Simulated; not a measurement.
# Amorphous As2Se3: valence band and core levels, part 4 of 7

How wide do site differences make the core lines of amorphous As2Se3?

DFT, PBEsol, plane-wave PAW, default files, scalar-relativistic.

So far. Step 4 (Dynamics at 880 K): Beyond half the shortest lattice vector, 4.7 Å, g(r) counts periodic images.

## 5. Dynamics at 300 K

A short run with the thermostat set to 300 K, starting from rest and too brief to equilibrate, lets it settle further; the cutoff and mesh are cut down, since only a plausible structure is wanted.

The input, input.yaml:

```yaml
crystal:
  lattice:
    - [9.4267787381, 0.0, 0.0]
    - [0.0, 9.4267787381, 0.0]
    - [0.0, 0.0, 9.4267787381]
  atoms:
    - { symbol: As, position: [0.5636298617, 0.4965398146, 0.3389928674] }
    - { symbol: As, position: [0.3842629576, 0.861984758, 0.7018882739] }
    - { symbol: As, position: [0.6979836494, 0.3463292897, 0.6920834051] }
    - { symbol: As, position: [0.1728380858, -0.0119419694, 0.8324046537] }
    - { symbol: As, position: [0.7881600758, 0.2373685054, 0.30144847] }
    - { symbol: As, position: [0.2184798118, 0.0923047814, 0.420697534] }
    - { symbol: As, position: [0.998027921, 0.6023894021, -0.1808320116] }
    - { symbol: As, position: [0.9265958935, 0.4362304383, 0.4780509567] }
    - { symbol: As, position: [1.0699939532, 0.3561053151, 0.73829178] }
    - { symbol: As, position: [0.4593995608, 0.2478587067, 0.8752363702] }
    - { symbol: As, position: [0.6471733713, 1.0102427288, 1.0602568064] }
    - { symbol: As, position: [0.5769625981, 0.712594507, 0.5045804777] }
    - { symbol: Se, position: [0.2703966882, 0.4170504818, 0.8835243952] }
    - { symbol: Se, position: [0.9204965057, 0.6959795084, 0.4399997554] }
    - { symbol: Se, position: [0.4710262119, 0.1456883739, 0.4704710711] }
    - { symbol: Se, position: [0.3265468126, 0.7926966985, 0.9474336834] }
    - { symbol: Se, position: [0.8827748588, 1.0624432799, 0.1117349161] }
    - { symbol: Se, position: [0.2318999038, 1.0603871797, 0.1479283125] }
    - { symbol: Se, position: [0.9486175635, 0.8645771298, 0.7532151294] }
    - { symbol: Se, position: [0.6640448414, 0.7812581724, 0.1641277765] }
    - { symbol: Se, position: [0.094275657, 0.3790812458, 0.172549934] }
    - { symbol: Se, position: [0.7326040455, 0.5842514892, 0.7989359171] }
    - { symbol: Se, position: [0.8642321615, 0.107999594, 0.5281973285] }
    - { symbol: Se, position: [0.2976480253, 0.7519343058, 0.4849511826] }
    - { symbol: Se, position: [0.4641681772, 0.1995811045, 0.1720094763] }
    - { symbol: Se, position: [0.1651308602, 0.3771628927, 0.4311005657] }
    - { symbol: Se, position: [0.9119016483, 0.276366377, -0.0459020704] }
    - { symbol: Se, position: [0.480745156, 0.4751686453, 0.5853379704] }
    - { symbol: Se, position: [0.3291576898, 0.5648985278, 0.2138886002] }
    - { symbol: Se, position: [0.8855102017, 0.6858008026, 0.1825539935] }
kpoints:
  mp_grid: { grid: [1, 1, 1] }
scf:
  occupations: { method: fermi_dirac, width: 0.1 }
  n_extra_bands: 21
hamiltonian:
  xc: pbesol
  pseudopotentials: { kind: paw }
output:
  forces: true
basis:
  ecutwfc: 320
md:
  timestep: 2.5
  n_steps: 80
  ensemble: nvt_langevin
  temperature: 300
  seed: 0
```

The run is started by

```bash
> dft run input.yaml --threads 4 --pin off --max-ram 20480MiB --backend cpu --events-out ev --progress --plain --runs-dir out
```

Numbers of over 12 decimals in the logs are rounded to 6 here.

Output:

```text
[...]
Crystal: 30 atoms, lattice volume = 837.703 Å³
Basis set: ecut = 320 eV, 11019 PW (Γ), exchange–correlation on 120×120×120 points (8 copies of the dense FFT grid, shifted against one another)
Bands: 255, of which v1, the nominal top of the filled ones, is band 234 counted from 1 (233 counted from 0)
Symmetry: 1 space group operations
k-points: 1
[...]
SCF iter   1: F=—  HF=-155386.390108 eV  |F-HF|=—  |Δ(HF+E_count)|=         —  Δρ=5.96e-3  dr2=7.11e-1  ethr=1.77e-3  ⟨swp⟩=5.0  Hψ=895  notcnv=0
[...]
SCF iter  10: F=-155386.238744 eV  HF=-155386.238744 eV  |F-HF|=8.73e-10  |Δ(HF+E_count)|=   2.71e-8  Δρ=1.15e-6  dr2=1.39e-8  ethr=6.41e-12  ⟨swp⟩=4.0  Hψ=851  notcnv=0
SCF 1 converged in 10 iterations: F = -155386.238744 eV  dr2 = 1.39e-8
[...]
md step     0: t =     0.00 fs  T =     0.0 K  F+E_penalty+E_count = -155386.23874442 eV  E_kin = 0.000000 eV  (10 SCF iters)
[...]
SCF iter   5: F=-155386.243767 eV  HF=-155386.243767 eV  |F-HF|=5.38e-9  |Δ(HF+E_count)|=   3.67e-8  Δρ=7.83e-7  dr2=9.10e-9  ethr=6.41e-12  ⟨swp⟩=3.0  Hψ=928  notcnv=0
SCF 2 converged in 5 iterations: F = -155386.243767 eV  dr2 = 9.10e-9
md step     1: t =     2.50 fs  T =    14.9 K  F+E_penalty+E_count = -155386.24376691 eV  E_kin = 0.057954 eV  (5 SCF iters)
[...]
SCF iter   6: F=-155386.267471 eV  HF=-155386.267471 eV  |F-HF|=4.89e-9  |Δ(HF+E_count)|=  4.37e-10  Δρ=7.57e-7  dr2=8.71e-9  ethr=6.41e-12  ⟨swp⟩=3.0  Hψ=729  notcnv=0
SCF 3 converged in 6 iterations: F = -155386.267471 eV  dr2 = 8.71e-9
md step     2: t =     5.00 fs  T =    39.4 K  F+E_penalty+E_count = -155386.26747093 eV  E_kin = 0.152723 eV  (6 SCF iters)
[... from here on, the SCF cycles and remarks between the steps are left out ...]
md step     3: t =     7.50 fs  T =    69.0 K  F+E_penalty+E_count = -155386.31888473 eV  E_kin = 0.267393 eV  (6 SCF iters)
md step     4: t =    10.00 fs  T =   107.6 K  F+E_penalty+E_count = -155386.40074967 eV  E_kin = 0.417232 eV  (7 SCF iters)
md step     5: t =    12.50 fs  T =   145.1 K  F+E_penalty+E_count = -155386.50935473 eV  E_kin = 0.562502 eV  (5 SCF iters)
md step     6: t =    15.00 fs  T =   198.4 K  F+E_penalty+E_count = -155386.63723688 eV  E_kin = 0.769188 eV  (5 SCF iters)
md step     7: t =    17.50 fs  T =   238.0 K  F+E_penalty+E_count = -155386.77687834 eV  E_kin = 0.923017 eV  (5 SCF iters)
md step     8: t =    20.00 fs  T =   272.2 K  F+E_penalty+E_count = -155386.92163837 eV  E_kin = 1.055376 eV  (5 SCF iters)
md step     9: t =    22.50 fs  T =   303.8 K  F+E_penalty+E_count = -155387.06625853 eV  E_kin = 1.178127 eV  (5 SCF iters)
md step    10: t =    25.00 fs  T =   365.2 K  F+E_penalty+E_count = -155387.20750138 eV  E_kin = 1.416183 eV  (7 SCF iters)
md step    11: t =    27.50 fs  T =   409.1 K  F+E_penalty+E_count = -155387.34280527 eV  E_kin = 1.586458 eV  (5 SCF iters)
md step    12: t =    30.00 fs  T =   437.5 K  F+E_penalty+E_count = -155387.46684138 eV  E_kin = 1.696524 eV  (5 SCF iters)
md step    13: t =    32.50 fs  T =   469.9 K  F+E_penalty+E_count = -155387.57753988 eV  E_kin = 1.821989 eV  (5 SCF iters)
md step    14: t =    35.00 fs  T =   476.9 K  F+E_penalty+E_count = -155387.67188001 eV  E_kin = 1.849371 eV  (6 SCF iters)
md step    15: t =    37.50 fs  T =   518.8 K  F+E_penalty+E_count = -155387.74755734 eV  E_kin = 2.011662 eV  (5 SCF iters)
md step    16: t =    40.00 fs  T =   523.5 K  F+E_penalty+E_count = -155387.80393647 eV  E_kin = 2.030063 eV  (6 SCF iters)
md step    17: t =    42.50 fs  T =   515.2 K  F+E_penalty+E_count = -155387.83842657 eV  E_kin = 1.997794 eV  (5 SCF iters)
md step    18: t =    45.00 fs  T =   481.6 K  F+E_penalty+E_count = -155387.85110792 eV  E_kin = 1.867505 eV  (5 SCF iters)
md step    19: t =    47.50 fs  T =   434.3 K  F+E_penalty+E_count = -155387.84522363 eV  E_kin = 1.684283 eV  (5 SCF iters)
md step    20: t =    50.00 fs  T =   430.2 K  F+E_penalty+E_count = -155387.82206559 eV  E_kin = 1.668059 eV  (7 SCF iters)
md step    21: t =    52.50 fs  T =   393.6 K  F+E_penalty+E_count = -155387.78690279 eV  E_kin = 1.526329 eV  (6 SCF iters)
md step    22: t =    55.00 fs  T =   371.2 K  F+E_penalty+E_count = -155387.74870795 eV  E_kin = 1.439617 eV  (6 SCF iters)
md step    23: t =    57.50 fs  T =   341.6 K  F+E_penalty+E_count = -155387.71069511 eV  E_kin = 1.324546 eV  (6 SCF iters)
md step    24: t =    60.00 fs  T =   318.8 K  F+E_penalty+E_count = -155387.68110084 eV  E_kin = 1.236376 eV  (6 SCF iters)
md step    25: t =    62.50 fs  T =   307.1 K  F+E_penalty+E_count = -155387.66421606 eV  E_kin = 1.190990 eV  (5 SCF iters)
md step    26: t =    65.00 fs  T =   294.1 K  F+E_penalty+E_count = -155387.66174706 eV  E_kin = 1.140308 eV  (5 SCF iters)
md step    27: t =    67.50 fs  T =   284.9 K  F+E_penalty+E_count = -155387.67149215 eV  E_kin = 1.104953 eV  (5 SCF iters)
md step    28: t =    70.00 fs  T =   290.9 K  F+E_penalty+E_count = -155387.69080993 eV  E_kin = 1.128002 eV  (5 SCF iters)
md step    29: t =    72.50 fs  T =   279.5 K  F+E_penalty+E_count = -155387.72266934 eV  E_kin = 1.083844 eV  (5 SCF iters)
md step    30: t =    75.00 fs  T =   285.8 K  F+E_penalty+E_count = -155387.76736163 eV  E_kin = 1.108126 eV  (7 SCF iters)
md step    31: t =    77.50 fs  T =   305.2 K  F+E_penalty+E_count = -155387.82313401 eV  E_kin = 1.183669 eV  (6 SCF iters)
md step    32: t =    80.00 fs  T =   322.8 K  F+E_penalty+E_count = -155387.88742701 eV  E_kin = 1.251872 eV  (6 SCF iters)
md step    33: t =    82.50 fs  T =   344.4 K  F+E_penalty+E_count = -155387.96105157 eV  E_kin = 1.335434 eV  (6 SCF iters)
md step    34: t =    85.00 fs  T =   367.3 K  F+E_penalty+E_count = -155388.03933009 eV  E_kin = 1.424421 eV  (6 SCF iters)
md step    35: t =    87.50 fs  T =   408.6 K  F+E_penalty+E_count = -155388.11272216 eV  E_kin = 1.584352 eV  (5 SCF iters)
md step    36: t =    90.00 fs  T =   409.0 K  F+E_penalty+E_count = -155388.17647832 eV  E_kin = 1.585917 eV  (5 SCF iters)
md step    37: t =    92.50 fs  T =   403.0 K  F+E_penalty+E_count = -155388.23052363 eV  E_kin = 1.562681 eV  (6 SCF iters)
md step    38: t =    95.00 fs  T =   402.3 K  F+E_penalty+E_count = -155388.27637952 eV  E_kin = 1.560178 eV  (6 SCF iters)
md step    39: t =    97.50 fs  T =   400.3 K  F+E_penalty+E_count = -155388.31334962 eV  E_kin = 1.552315 eV  (6 SCF iters)
[...]
md step    69: t =   172.50 fs  T =   376.0 K  F+E_penalty+E_count = -155388.72559478 eV  E_kin = 1.458102 eV  (6 SCF iters)
md step    70: t =   175.00 fs  T =   380.7 K  F+E_penalty+E_count = -155388.76858797 eV  E_kin = 1.476341 eV  (8 SCF iters)
md step    71: t =   177.50 fs  T =   389.7 K  F+E_penalty+E_count = -155388.81071066 eV  E_kin = 1.511309 eV  (6 SCF iters)
md step    72: t =   180.00 fs  T =   377.6 K  F+E_penalty+E_count = -155388.84922529 eV  E_kin = 1.464398 eV  (6 SCF iters)
md step    73: t =   182.50 fs  T =   391.0 K  F+E_penalty+E_count = -155388.88359823 eV  E_kin = 1.516201 eV  (5 SCF iters)
md step    74: t =   185.00 fs  T =   405.2 K  F+E_penalty+E_count = -155388.91262001 eV  E_kin = 1.571283 eV  (6 SCF iters)
md step    75: t =   187.50 fs  T =   413.3 K  F+E_penalty+E_count = -155388.93457617 eV  E_kin = 1.602628 eV  (6 SCF iters)
md step    76: t =   190.00 fs  T =   388.8 K  F+E_penalty+E_count = -155388.94996384 eV  E_kin = 1.507779 eV  (6 SCF iters)
md step    77: t =   192.50 fs  T =   406.8 K  F+E_penalty+E_count = -155388.95999778 eV  E_kin = 1.577377 eV  (6 SCF iters)
md step    78: t =   195.00 fs  T =   429.4 K  F+E_penalty+E_count = -155388.96826281 eV  E_kin = 1.664986 eV  (5 SCF iters)
md step    79: t =   197.50 fs  T =   423.2 K  F+E_penalty+E_count = -155388.97376297 eV  E_kin = 1.641170 eV  (6 SCF iters)
[...]
SCF iter   9: F=-155388.980507 eV  HF=-155388.980507 eV  |F-HF|=3.64e-9  |Δ(HF+E_count)|=   3.17e-9  Δρ=5.51e-7  dr2=4.98e-9  ethr=6.41e-12  ⟨swp⟩=3.0  Hψ=723  notcnv=0
SCF 81 converged in 9 iterations: F = -155388.980507 eV  dr2 = 4.98e-9
md step    80: t =   200.00 fs  T =   429.5 K  F+E_penalty+E_count = -155388.98050727 eV  E_kin = 1.665460 eV  (9 SCF iters)
SCF converged after 9 iterations
Free energy (F): -155388.980507 eV
[...]
Internal energy: -155388.765812 eV  (E = F + TS)
E sigma→0 (E₀):  -155388.873160 eV
Entropy (-TS):   -0.214695 eV (-7.156 meV/atom)
Fermi energy:    6.922944 eV
[...]
--- Forces (eV/Å), atoms counted from 1 ---
  atom   1  As     0.20804719    -0.36311117    -0.39092525
  atom   2  As    -0.12081763     0.24519934    -0.66564432
  atom   3  As     0.51628674     0.01505788     0.10034608
  atom   4  As     0.05405221     0.12466831     0.02375526
  atom   5  As    -0.37573114    -0.80682012    -0.11553655
  atom   6  As     0.19185461    -0.82446524     1.54696592
  atom   7  As     0.26562830    -0.76995257     0.36588646
  atom   8  As    -0.03791215     0.04933450     0.82321079
  atom   9  As    -0.01744885     0.22330709     0.33784780
  atom  10  As    -0.12285173     0.70826126     0.03561849
  atom  11  As     0.00947629    -0.00629601    -0.07012786
  atom  12  As    -0.15877356     0.14703367    -0.18298260
  atom  13  Se    -0.04759493    -0.66869007    -0.18810369
  atom  14  Se     0.03113485    -0.30180195    -0.39574214
  atom  15  Se     0.01916262    -0.15204062    -0.14848605
  atom  16  Se     0.01767476    -0.17663397     0.54755343
  atom  17  Se     0.07754836     0.14047735    -0.20946206
  atom  18  Se     0.02434345    -0.32106814    -0.91287684
  atom  19  Se    -0.16024005     0.84166879    -0.23045680
  atom  20  Se     0.18344242    -0.09839309    -0.17119654
  atom  21  Se    -0.05521753    -0.73388353    -0.36891183
  atom  22  Se    -0.64004335     0.15677646    -0.07700981
  atom  23  Se    -0.14382521     0.39064457     0.06943322
  atom  24  Se     0.08028906     0.20014450     0.28813124
  atom  25  Se     0.01876714    -0.22182605    -0.12281051
  atom  26  Se    -0.11802445     0.80188146     0.49562398
  atom  27  Se    -0.02590202    -0.25171036    -0.64948559
  atom  28  Se     0.30785508    -0.17602252     0.22040494
  atom  29  Se     0.48642919     1.33508379    -0.14848180
  atom  30  Se    -0.46760655     0.49318666     0.19341409
  max |Σ_I F_I| component: 4.86e-5 eV/Å
--- MD trajectory: 80 steps, t = 0.0 → 200.0 fs ---
  final state: T = 429.5 K   F+E_penalty+E_count = -155388.98050727 eV   E_kin = 1.665460 eV
```

It took 3.9 min on 4 threads of Arm Neoverse V1, shared host; peak memory 0.84 GiB.

The trajectory, sampled:

| time (fs) | T (K) | potential (meV/atom) |
| --- | --- | --- |
| 0.0 | 0 | 0.0 |
| 12.5 | 145 | -9.0 |
| 27.5 | 409 | -36.8 |
| 40.0 | 524 | -52.2 |
| 52.5 | 394 | -51.6 |
| 67.5 | 285 | -47.8 |
| 80.0 | 323 | -55.0 |
| 92.5 | 403 | -66.4 |
| 107.5 | 413 | -71.2 |
| 120.0 | 325 | -69.6 |
| 132.5 | 356 | -70.0 |
| 147.5 | 312 | -72.3 |
| 160.0 | 338 | -76.8 |
| 172.5 | 376 | -82.9 |
| 187.5 | 413 | -89.9 |
| 200.0 | 429 | -91.4 |

Mean square displacement at the end: As 0.14 Å², Se 0.14 Å².

Positions (Å) and forces (eV/Å) at 200.0 fs:

```xyz
30
Lattice="9.427 0.000 0.000 0.000 9.427 0.000 0.000 0.000 9.427" Properties=species:S:1:pos:R:3:forces:R:3 pbc="T T T"
As    5.302    4.940    2.886    0.208   -0.363   -0.391
As    3.617    8.231    6.586   -0.121    0.245   -0.666
As    6.873    3.464    6.989    0.516    0.015    0.100
As    1.721   -0.122    7.830    0.054    0.125    0.024
As    7.181    2.347    3.089   -0.376   -0.807   -0.116
As    2.004    0.986    3.866    0.192   -0.824    1.547
As    9.447    6.068   -1.644    0.266   -0.770    0.366
As    8.541    3.990    4.386   -0.038    0.049    0.823
As   10.171    3.331    6.992   -0.017    0.223    0.338
As    4.217    1.737    7.939   -0.123    0.708    0.036
As    6.420    9.459    9.630    0.009   -0.006   -0.070
As    5.160    6.752    4.650   -0.159    0.147   -0.183
Se    2.979    3.955    7.946   -0.048   -0.669   -0.188
Se    8.556    6.572    4.261    0.031   -0.302   -0.396
Se    4.420    1.324    4.588    0.019   -0.152   -0.148
Se    2.847    7.302    8.657    0.018   -0.177    0.548
Se    8.300   10.346    1.351    0.078    0.140   -0.209
Se    2.392    9.852    1.691    0.024   -0.321   -0.913
Se    9.075    8.273    6.990   -0.160    0.842   -0.230
Se    6.205    7.444    1.563    0.183   -0.098   -0.171
Se    1.484    4.008    1.481   -0.055   -0.734   -0.369
Se    7.033    5.742    7.614   -0.640    0.157   -0.077
Se    8.229    0.841    4.614   -0.144    0.391    0.069
Se    2.618    7.030    4.642    0.080    0.200    0.288
Se    4.579    1.616    1.114    0.019   -0.222   -0.123
Se    1.504    3.441    3.824   -0.118    0.802    0.496
Se    8.741    3.092   -0.506   -0.026   -0.252   -0.649
Se    4.748    4.367    5.169    0.308   -0.176    0.220
Se    3.168    5.507    1.940    0.486    1.335   -0.148
Se    8.411    6.432    1.735   -0.468    0.493    0.193
```

The pair distribution g(r) has structure finer than the step of the table below, so its rows give means over 0.25 Å, whole bins alone (the curve runs from 0.0375 to 5.96 Å). Peaks (Å: height): Se–Se 2.438: 1.73, 3.263: 1.80, 3.562: 2.05, 3.712: 2.54, 3.862: 2.21, 4.012: 1.87, 4.537: 1.57; Se–As 2.438: 5.63, 3.337: 1.48, 3.938: 2.16, 4.612: 1.50, 4.838: 1.41, 5.662: 1.56; As–As 2.513: 3.18, 3.188: 3.04, 3.337: 3.32, 3.712: 2.46, 4.088: 2.59, 4.387: 2.00, 5.662: 2.26.

From the last frames. Table of pair distribution g(r) by r; means over each step:

| r (Å) | Se–Se | Se–As | As–As |
| --- | --- | --- | --- |
| 2.00 | 0 | 0 | 0 |
| 2.25 | 0.272 | 0.917 | 0 |
| 2.50 | 1.03 | 3.89 | 1.52 |
| 2.75 | 0.144 | 0.493 | 0.667 |
| 3.00 | 0.399 | 0.260 | 0.832 |
| 3.25 | 1.42 | 0.963 | 2.14 |
| 3.50 | 1.44 | 0.917 | 0.429 |
| 3.75 | 1.99 | 0.840 | 1.45 |
| 4.00 | 1.26 | 1.66 | 0.959 |
| 4.25 | 0.487 | 0.963 | 0.859 |
| 4.50 | 1.26 | 0.852 | 0.807 |
| 4.75 | 1.03 | 0.871 | 0.316 |
| 5.00 | 0.831 | 1.11 | 0.662 |
| 5.25 | 0.444 | 1.11 | 0.764 |
| 5.50 | 0.950 | 1.39 | 0.980 |
| 5.75 | 0.974 | 0.933 | 1.27 |

Beyond half the shortest lattice vector, 4.7 Å, g(r) counts periodic images.

This step gave:

| Item | Value |
| --- | --- |
| free energy | -155388.9805 eV |
| energy at zero smearing | -155388.8732 eV |
| smearing term TS | 0.2147 eV |
| Fermi energy | 6.923 eV |
| gap by band count | 0.3226 eV |

[end of part 4 of 7]

[Logs are printed without paths, hosts, clocks, repeated set-up lines and the standing remarks that a program may print on its own settings, such as how far it seeks lower states.]

[Hosts, paths, dates, database ids (printed as entryN), source tags and the programs' standing remarks are cut or masked in the printed files.]

[Maps of the electrostatic potential energy from the program leave out the sawtooth potential of an applied field or a dipole correction, so their vacuum need not be flat; work functions include it.]
